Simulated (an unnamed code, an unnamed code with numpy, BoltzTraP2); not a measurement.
**BeCdO2 (invented, CuAu-ordered zincblende type): deformation potentials from strained cells**

What does a small strain do to the gap and valleys of BeCdO2 (invented, CuAu-ordered zincblende type)? The cell was relaxed beforehand at this level; its volume lies 6.8 % under that of the starting entry.

Program: the unnamed code. Level of theory: DFT PBE, scalar-relativistic, plane waves, PAW. Results are calculated unless marked as measured.

This is a report of a sequence of runs, with most program output left out.

### Step 1. The starting structure

The structure is tetragonal, space group P-4m2 (No. 115). The conventional cell has a = 3.017 Å, b = 3.017 Å, c = 4.852 Å, α = 90.00°, β = 90.00°, γ = 90.00°. Nearest to Be lie 4 O at 1.72 Å. Nearest to Cd lie 4 O at 2.19 Å. O has 2 Be at 1.72 Å and 2 Cd at 2.19 Å nearest. Farther neighbours and most contacts between anions are not listed.

### Step 2. Tight relaxation

The runs that follow take small differences, which need a base closer to rest than an ordinary relaxation gives.

File input.yaml:

```yaml
crystal:
  lattice:
    - [3.016694875, 0.0, 0.0]
    - [0.0, 3.016694875, 0.0]
    - [0.0, 0.0, 4.8515705673]
  atoms:
    - { symbol: Be, position: [0.0, 0.0, 0.0] }
    - { symbol: Cd, position: [0.5, 0.5, 0.5] }
    - { symbol: O, position: [0.0, 0.5, 0.1718669655] }
    - { symbol: O, position: [0.5, 0.0, 0.8281330345] }
kpoints:
  mp_grid: { grid: [10, 10, 6] }
hamiltonian:
  xc: pbe
scf:
  occupations: { method: fixed }
output:
  forces: true
  stress: true
  eigenvalues: true
relax:
  adjacent_minimum: "off"
  f_tol: 0.001
  max_steps: 60
  cell: { stress_tol: 0.01 }
```

The run is started by

```console
dft run input.yaml --threads 2 --pin off --max-ram 5120MiB --backend cpu --events-out ev --progress --plain --runs-dir out
```

The job ended after 5.6 s (2 threads of AMD EPYC 9R45, shared host; peak memory 0.45 GiB; 11 s of CPU time).

Little changed from the start: no atom moved by 0.005 Å and no cell edge by 0.1 %.

This step gave:

| Property | Result |
| --- | --- |
| free energy | -9483.7478 eV |
| pressure | 6.60e-4 GPa |
| energy per atom | -2370.9369 eV |
| volume per atom | 11.04 Å³ |
| VBM k | 0, 0, 0 |
| CBM k | 0, 0, 0 |
| gap on the ground-state mesh | 0.9281 eV |
| direct gap on the ground-state mesh | 0.9281 eV |

### Step 3. Curvature at the band edges

The curvature is taken from levels at small steps around each extremum, in 13 directions and at two step lengths.

File input.yaml:

```yaml
crystal:
  lattice:
    - [3.0163776584, 0.0, 0.0]
    - [0.0, 3.0163776584, 0.0]
    - [0.0, 0.0, 4.8520935963]
  atoms:
    - { symbol: Be, position: [0.0, 0.0, 0.0] }
    - { symbol: Cd, position: [0.5, 0.5, 0.5] }
    - { symbol: O, position: [0.0, 0.5, 0.1718895411] }
    - { symbol: O, position: [0.5, 0.0, 0.8281104589] }
kpoints:
  mp_grid: { grid: [10, 10, 6] }
hamiltonian:
  xc: pbe
scf:
  occupations: { method: gaussian, width: 0.01 }
  n_extra_bands: 10
output:
  eigenvalues: true
  eigenstates:
    kpoints:
      - [0.0, 0.0, 0.0]
      - [0.003840571, 0.0, 0.0]
      - [0.0, 0.003840571, 0.0]
      - [0.0, 0.0, 0.006177877]
      - [0.002715694, 0.002715694, 0.0]
      - [0.002715694, -0.002715694, 0.0]
      - [0.002715694, 0.0, 0.004368419]
      - [0.002715694, 0.0, -0.004368419]
      [... 151 more points cut here ...]
checkpoint:
  read: start.run
  write: ck
  compress: false
  write_wavefunctions: false
  write_every: 100000
```

Elapsed: 3.4 s, on 2 threads; peak memory 0.43 GiB.

This step gave:

- gap: 0.9281 eV
- least direct gap at the extrema: 0.9281 eV

Principal masses from central differences at 0.008 and 0.03 1/Å; none where several bands meet, where no mass tensor could be fitted or where the gap at the point is too small for a parabola. Band extrema:

```csv
band,point,k1,k2,k3,valleys in the zone,degeneracy,E - E_VBM (eV),direct gap there (eV),m1 (m_e),m2 (m_e),m3 (m_e),DOS mass of one valley (m_e),conductivity mass (m_e),non-parabolicity (1/eV)
conduction,Γ,0,0,0,1,1,0.9281,0.9281,0.195,0.195,0.286,0.222,0.218,-
valence,Γ,0,0,0,1,2,0,0.9281,-,-,-,-,-,-
valence,"(0.24,0.24,-0.5)",0.2416,0.2416,-0.5,4,1,-0.1605,3.828,1.15,4.38,4.62,2.86,2.28,-
```

The refined gap is 0.928 eV, within a few meV of the value on the ground-state mesh.

### Step 4. Strained cell: uniform, +0.5 %

Uniform scaling of the cell gives the volume potentials and the stiffness against it.

The cell differs from the one that the last finished run ended in (a 3.016 → 3.031 Å, b 3.016 → 3.031 Å, c 4.852 → 4.876 Å).

File input.yaml:

```yaml
crystal:
  lattice:
    - [3.0314595466, 0.0, 0.0]
    - [0.0, 3.0314595466, 0.0]
    - [0.0, 0.0, 4.8763540643]
  atoms:
    - { symbol: Be, position: [0.0, 0.0, 0.0] }
    - { symbol: Cd, position: [0.5, 0.5, 0.5] }
    - { symbol: O, position: [0.0, 0.5, 0.1718895411] }
    - { symbol: O, position: [0.5, 0.0, 0.8281104589] }
kpoints:
  mp_grid: { grid: [8, 8, 4] }
hamiltonian:
  xc: pbe
scf:
  occupations: { method: gaussian, width: 0.01 }
  n_extra_bands: 8
output:
  forces: true
  stress: true
  eigenvalues: true
  eigenstates: { kpoints: [[0.0, 0.0, 0.0], [0.0, 0.0, 0.0]] }
  write_potential: true
  volumetric_format: npy
relax:
  adjacent_minimum: "off"
  f_tol: 0.002
  max_steps: 30
```

Wall time 2.4 s (2 threads); peak memory 0.42 GiB.

Hardly anything moved in the relaxation; the energy changed by under 0.2 meV an atom.

A gap read on the k-mesh alone can miss the band edges.

From the run's Fermi level; bands 1 to 17 are filled. Levels at the listed points:

```csv
k1,k2,k3,band 15 (eV),band 16 (eV),band 17 (eV),band 18 (eV),band 19 (eV),band 20 (eV)
0,0,0,-1.995,-0.4501,-0.4501,0.45,5.866,10.36
0,0,0,-1.995,-0.4501,-0.4501,0.45,5.866,10.36
```

The pressure is -2.02 GPa.

### Step 5. Strained cell: uniform, -0.5 %

The opposite sign, so that central differences cancel the even orders.

The cell differs from the one that the last finished run ended in (a 3.031 → 3.001 Å, b 3.031 → 3.001 Å, c 4.876 → 4.828 Å).

input.yaml, as its differences from that of step 4:

```diff
@@ -2,5 +2,5 @@
   lattice:
-    - [3.0314595466, 0.0, 0.0]
-    - [0.0, 3.0314595466, 0.0]
-    - [0.0, 0.0, 4.8763540643]
+    - [3.0012957701, 0.0, 0.0]
+    - [0.0, 3.0012957701, 0.0]
+    - [0.0, 0.0, 4.8278331283]
   atoms:
```

Wall time 2.3 s (2 threads); peak memory 0.42 GiB; 4.3 s of CPU time.

Hardly anything moved in the relaxation; the energy changed by under 0.2 meV an atom.

From the run's Fermi level; bands 1 to 17 are filled. Levels at the listed points:

```csv
k1,k2,k3,band 15 (eV),band 16 (eV),band 17 (eV),band 18 (eV),band 19 (eV),band 20 (eV)
0,0,0,-2.101,-0.4774,-0.4774,0.4773,5.946,10.66
0,0,0,-2.101,-0.4774,-0.4774,0.4773,5.946,10.66
```

The pressure is 2.16 GPa.

### Step 6. Strained cell: along x, +0.5 %

A stretch along x gives the potentials and stresses for that axis.

The cell differs from the one that the last finished run ended in (a 3.001 → 3.031 Å, b 3.001 → 3.016 Å, c 4.828 → 4.852 Å).

input.yaml, as its differences from that of step 5:

```diff
@@ -2,5 +2,5 @@
   lattice:
-    - [3.0012957701, 0.0, 0.0]
-    - [0.0, 3.0012957701, 0.0]
-    - [0.0, 0.0, 4.8278331283]
+    - [3.0314595466, 0.0, 0.0]
+    - [0.0, 3.0163776584, 0.0]
+    - [0.0, 0.0, 4.8520935963]
   atoms:
```

Elapsed: 4.7 s, on 2 threads; peak memory 0.45 GiB; 9.1 s of CPU time.

Hardly anything moved in the relaxation; the energy changed by under 0.2 meV an atom.

From the run's Fermi level; bands 1 to 17 are filled. Levels at the listed points:

```csv
k1,k2,k3,band 15 (eV),band 16 (eV),band 17 (eV),band 18 (eV),band 19 (eV),band 20 (eV)
0,0,0,-2.036,-0.4793,-0.4544,0.4544,5.884,10.46
0,0,0,-2.036,-0.4793,-0.4544,0.4544,5.884,10.46
```

### Step 7. Strained cell: along x, -0.5 %

The cell differs from the one that the last finished run ended in (a 3.031 → 3.001 Å).

input.yaml, as its differences from that of step 6:

```diff
@@ -2,3 +2,3 @@
   lattice:
-    - [3.0314595466, 0.0, 0.0]
+    - [3.0012957701, 0.0, 0.0]
     - [0.0, 3.0163776584, 0.0]
```

Elapsed: 6.7 s, on 2 threads; peak memory 0.44 GiB.

No atom moved by 0.005 Å in the relaxation.

From the run's Fermi level; bands 1 to 17 are filled. Levels at the listed points:

```csv
k1,k2,k3,band 15 (eV),band 16 (eV),band 17 (eV),band 18 (eV),band 19 (eV),band 20 (eV)
0,0,0,-2.071,-0.4857,-0.4601,0.4601,5.915,10.54
0,0,0,-2.071,-0.4857,-0.4601,0.4601,5.915,10.54
```

### Step 8. Strained cell: along z, +0.5 %

A stretch along z gives the potentials and stresses for that axis.

The cell differs from the one that the last finished run ended in (a 3.001 → 3.016 Å, c 4.852 → 4.876 Å).

input.yaml, as its differences from that of step 7:

```diff
@@ -2,5 +2,5 @@
   lattice:
-    - [3.0012957701, 0.0, 0.0]
+    - [3.0163776584, 0.0, 0.0]
     - [0.0, 3.0163776584, 0.0]
-    - [0.0, 0.0, 4.8520935963]
+    - [0.0, 0.0, 4.8763540643]
   atoms:
```

Run time: 2.3 s. Hardware: 2 threads; peak memory 0.41 GiB.

From the run's Fermi level; bands 1 to 17 are filled. Levels at the listed points:

```csv
k1,k2,k3,band 15 (eV),band 16 (eV),band 17 (eV),band 18 (eV),band 19 (eV),band 20 (eV)
0,0,0,-2.03,-0.4562,-0.4562,0.4561,5.897,10.44
0,0,0,-2.03,-0.4562,-0.4562,0.4561,5.897,10.44
```

### Step 9. Strained cell: along z, -0.5 %

The cell differs from the one that the last finished run ended in (c 4.876 → 4.828 Å).

input.yaml, as its differences from that of step 8:

```diff
@@ -4,3 +4,3 @@
     - [0.0, 3.0163776584, 0.0]
-    - [0.0, 0.0, 4.8763540643]
+    - [0.0, 0.0, 4.8278331283]
   atoms:
```

Elapsed: 2.3 s, on 2 threads; peak memory 0.41 GiB; 4.4 s of CPU time.

From the run's Fermi level; bands 1 to 17 are filled. Levels at the listed points:

```csv
k1,k2,k3,band 15 (eV),band 16 (eV),band 17 (eV),band 18 (eV),band 19 (eV),band 20 (eV)
0,0,0,-2.065,-0.4714,-0.4714,0.4713,5.915,10.57
0,0,0,-2.065,-0.4714,-0.4714,0.4713,5.915,10.57
```

### Step 10. Deformation potentials

Levels of different cells share no zero. Differences between bands need none; single edges are taken against the potential at the nuclei and a deep semicore band.

This step: DFT PBE, scalar-relativistic, plane waves, PAW (unnamed code with numpy post-processing).

Numbers from this step:

- modulus for uniform scaling (Voigt): 139.4 GPa
- conduction volume potential: -2.825 eV, from the deepest semicore band
- valence volume potential: -1.007 eV, from the deepest semicore band
- longitudinal constants: 221.9, 221.9, 243.6 GPa, along x, y and z of the run's Cartesian frame, ions relaxed
- effective acoustic potentials: 2.74, 2.94 eV, electrons and holes, as the scattering model takes them: the volume part, with a shear part where a uniaxial potential or b and d were obtained; below cubic symmetry the r.m.s. over the strain directions that were run, each counted once
- bulk modulus: 134.3 GPa
- volume deformation potential of the gap: -1.818 eV, dE_gap/dlnV
- pressure coefficient of the gap: 11 meV/GPa

Central differences at +-0.005; hydro per unit volume strain; mean over a degenerate set; potential at the nuclei: smooth potential under a Gaussian of 0.2 Å, mean over atoms; neither reference gives absolute potentials. Deformation, by row:

```csv
strain,band,point,kx (Å⁻¹),ky (Å⁻¹),kz (Å⁻¹),"dE/d(strain), from the electrostatic potential at the nuclei (eV)",the same from the deepest semicore band (eV),lowest branch less the mean (eV),highest branch less the mean (eV)
hydro,conduction,Γ,0,0,0,-1.641,-2.825,-,-
hydro,valence,Γ,0,0,0,0.177,-1.007,0,0
xx,conduction,Γ,0,0,0,-1.177,-3.75,-,-
xx,valence,Γ,0,0,0,0,-2.573,-2.523,2.523
zz,conduction,Γ,0,0,0,-2.57,-0.972,-,-
zz,valence,Γ,0,0,0,0.471,2.069,0,0
```

One per cent more volume, by uniform scaling, moves the gap of 0.93 eV by -18 meV.

### Step 11. What came out

```json
{"modulus for uniform scaling (Voigt)": "139.4 GPa", "conduction volume potential": "-2.825 eV, from the deepest semicore band", "valence volume potential": "-1.007 eV, from the deepest semicore band", "longitudinal constants": "221.9, 221.9, 243.6 GPa, along x, y and z of the run's Cartesian frame, ions relaxed", "effective acoustic potentials": "2.74, 2.94 eV, electrons and holes, as the scattering model takes them: the volume part, with a shear part where a uniaxial potential or b and d were obtained; below cubic symmetry the r.m.s. over the strain directions that were run, each counted once", "bulk modulus": "134.3 GPa", "volume deformation potential of the gap": "-1.818 eV, dE_gap/dlnV", "pressure coefficient of the gap": "11 meV/GPa"}
```

What this shows: The gap changes by -1.82 eV per unit of uniform volume strain, and by 11 meV per GPa of hydrostatic pressure. Uniform shrinking of the cell opens the gap. Pressure strains the axes unevenly, so the pressure coefficient follows from the strain along each axis and is not the volume potential over the bulk modulus. Differences between bands need no reference. Shifts of a single edge depend on the reference, and neither one used here is absolute. Spin–orbit coupling is left out, which can shift and split bands of the heavier elements. The structure was built on a prototype and is not known to exist; its stability against other structures was not tested. Heavy hole masses rest on level differences of a few meV, which the changing plane-wave count disturbs at this cutoff; they can be off by a quarter. Below cubic symmetry pressure strains the axes unequally, so the pressure coefficient is built from the potentials along the axes and differs from −a/B.

[Launcher and loader lines and one remark on files are left out of these logs.]

[Logs are printed without paths, hosts, clocks, repeated set-up lines and the standing remarks that a program may print on its own settings, such as how far it seeks lower states.]

[Hosts, paths, dates, database ids (printed as entryN), source tags and the programs' standing remarks are cut or masked in the printed files.]
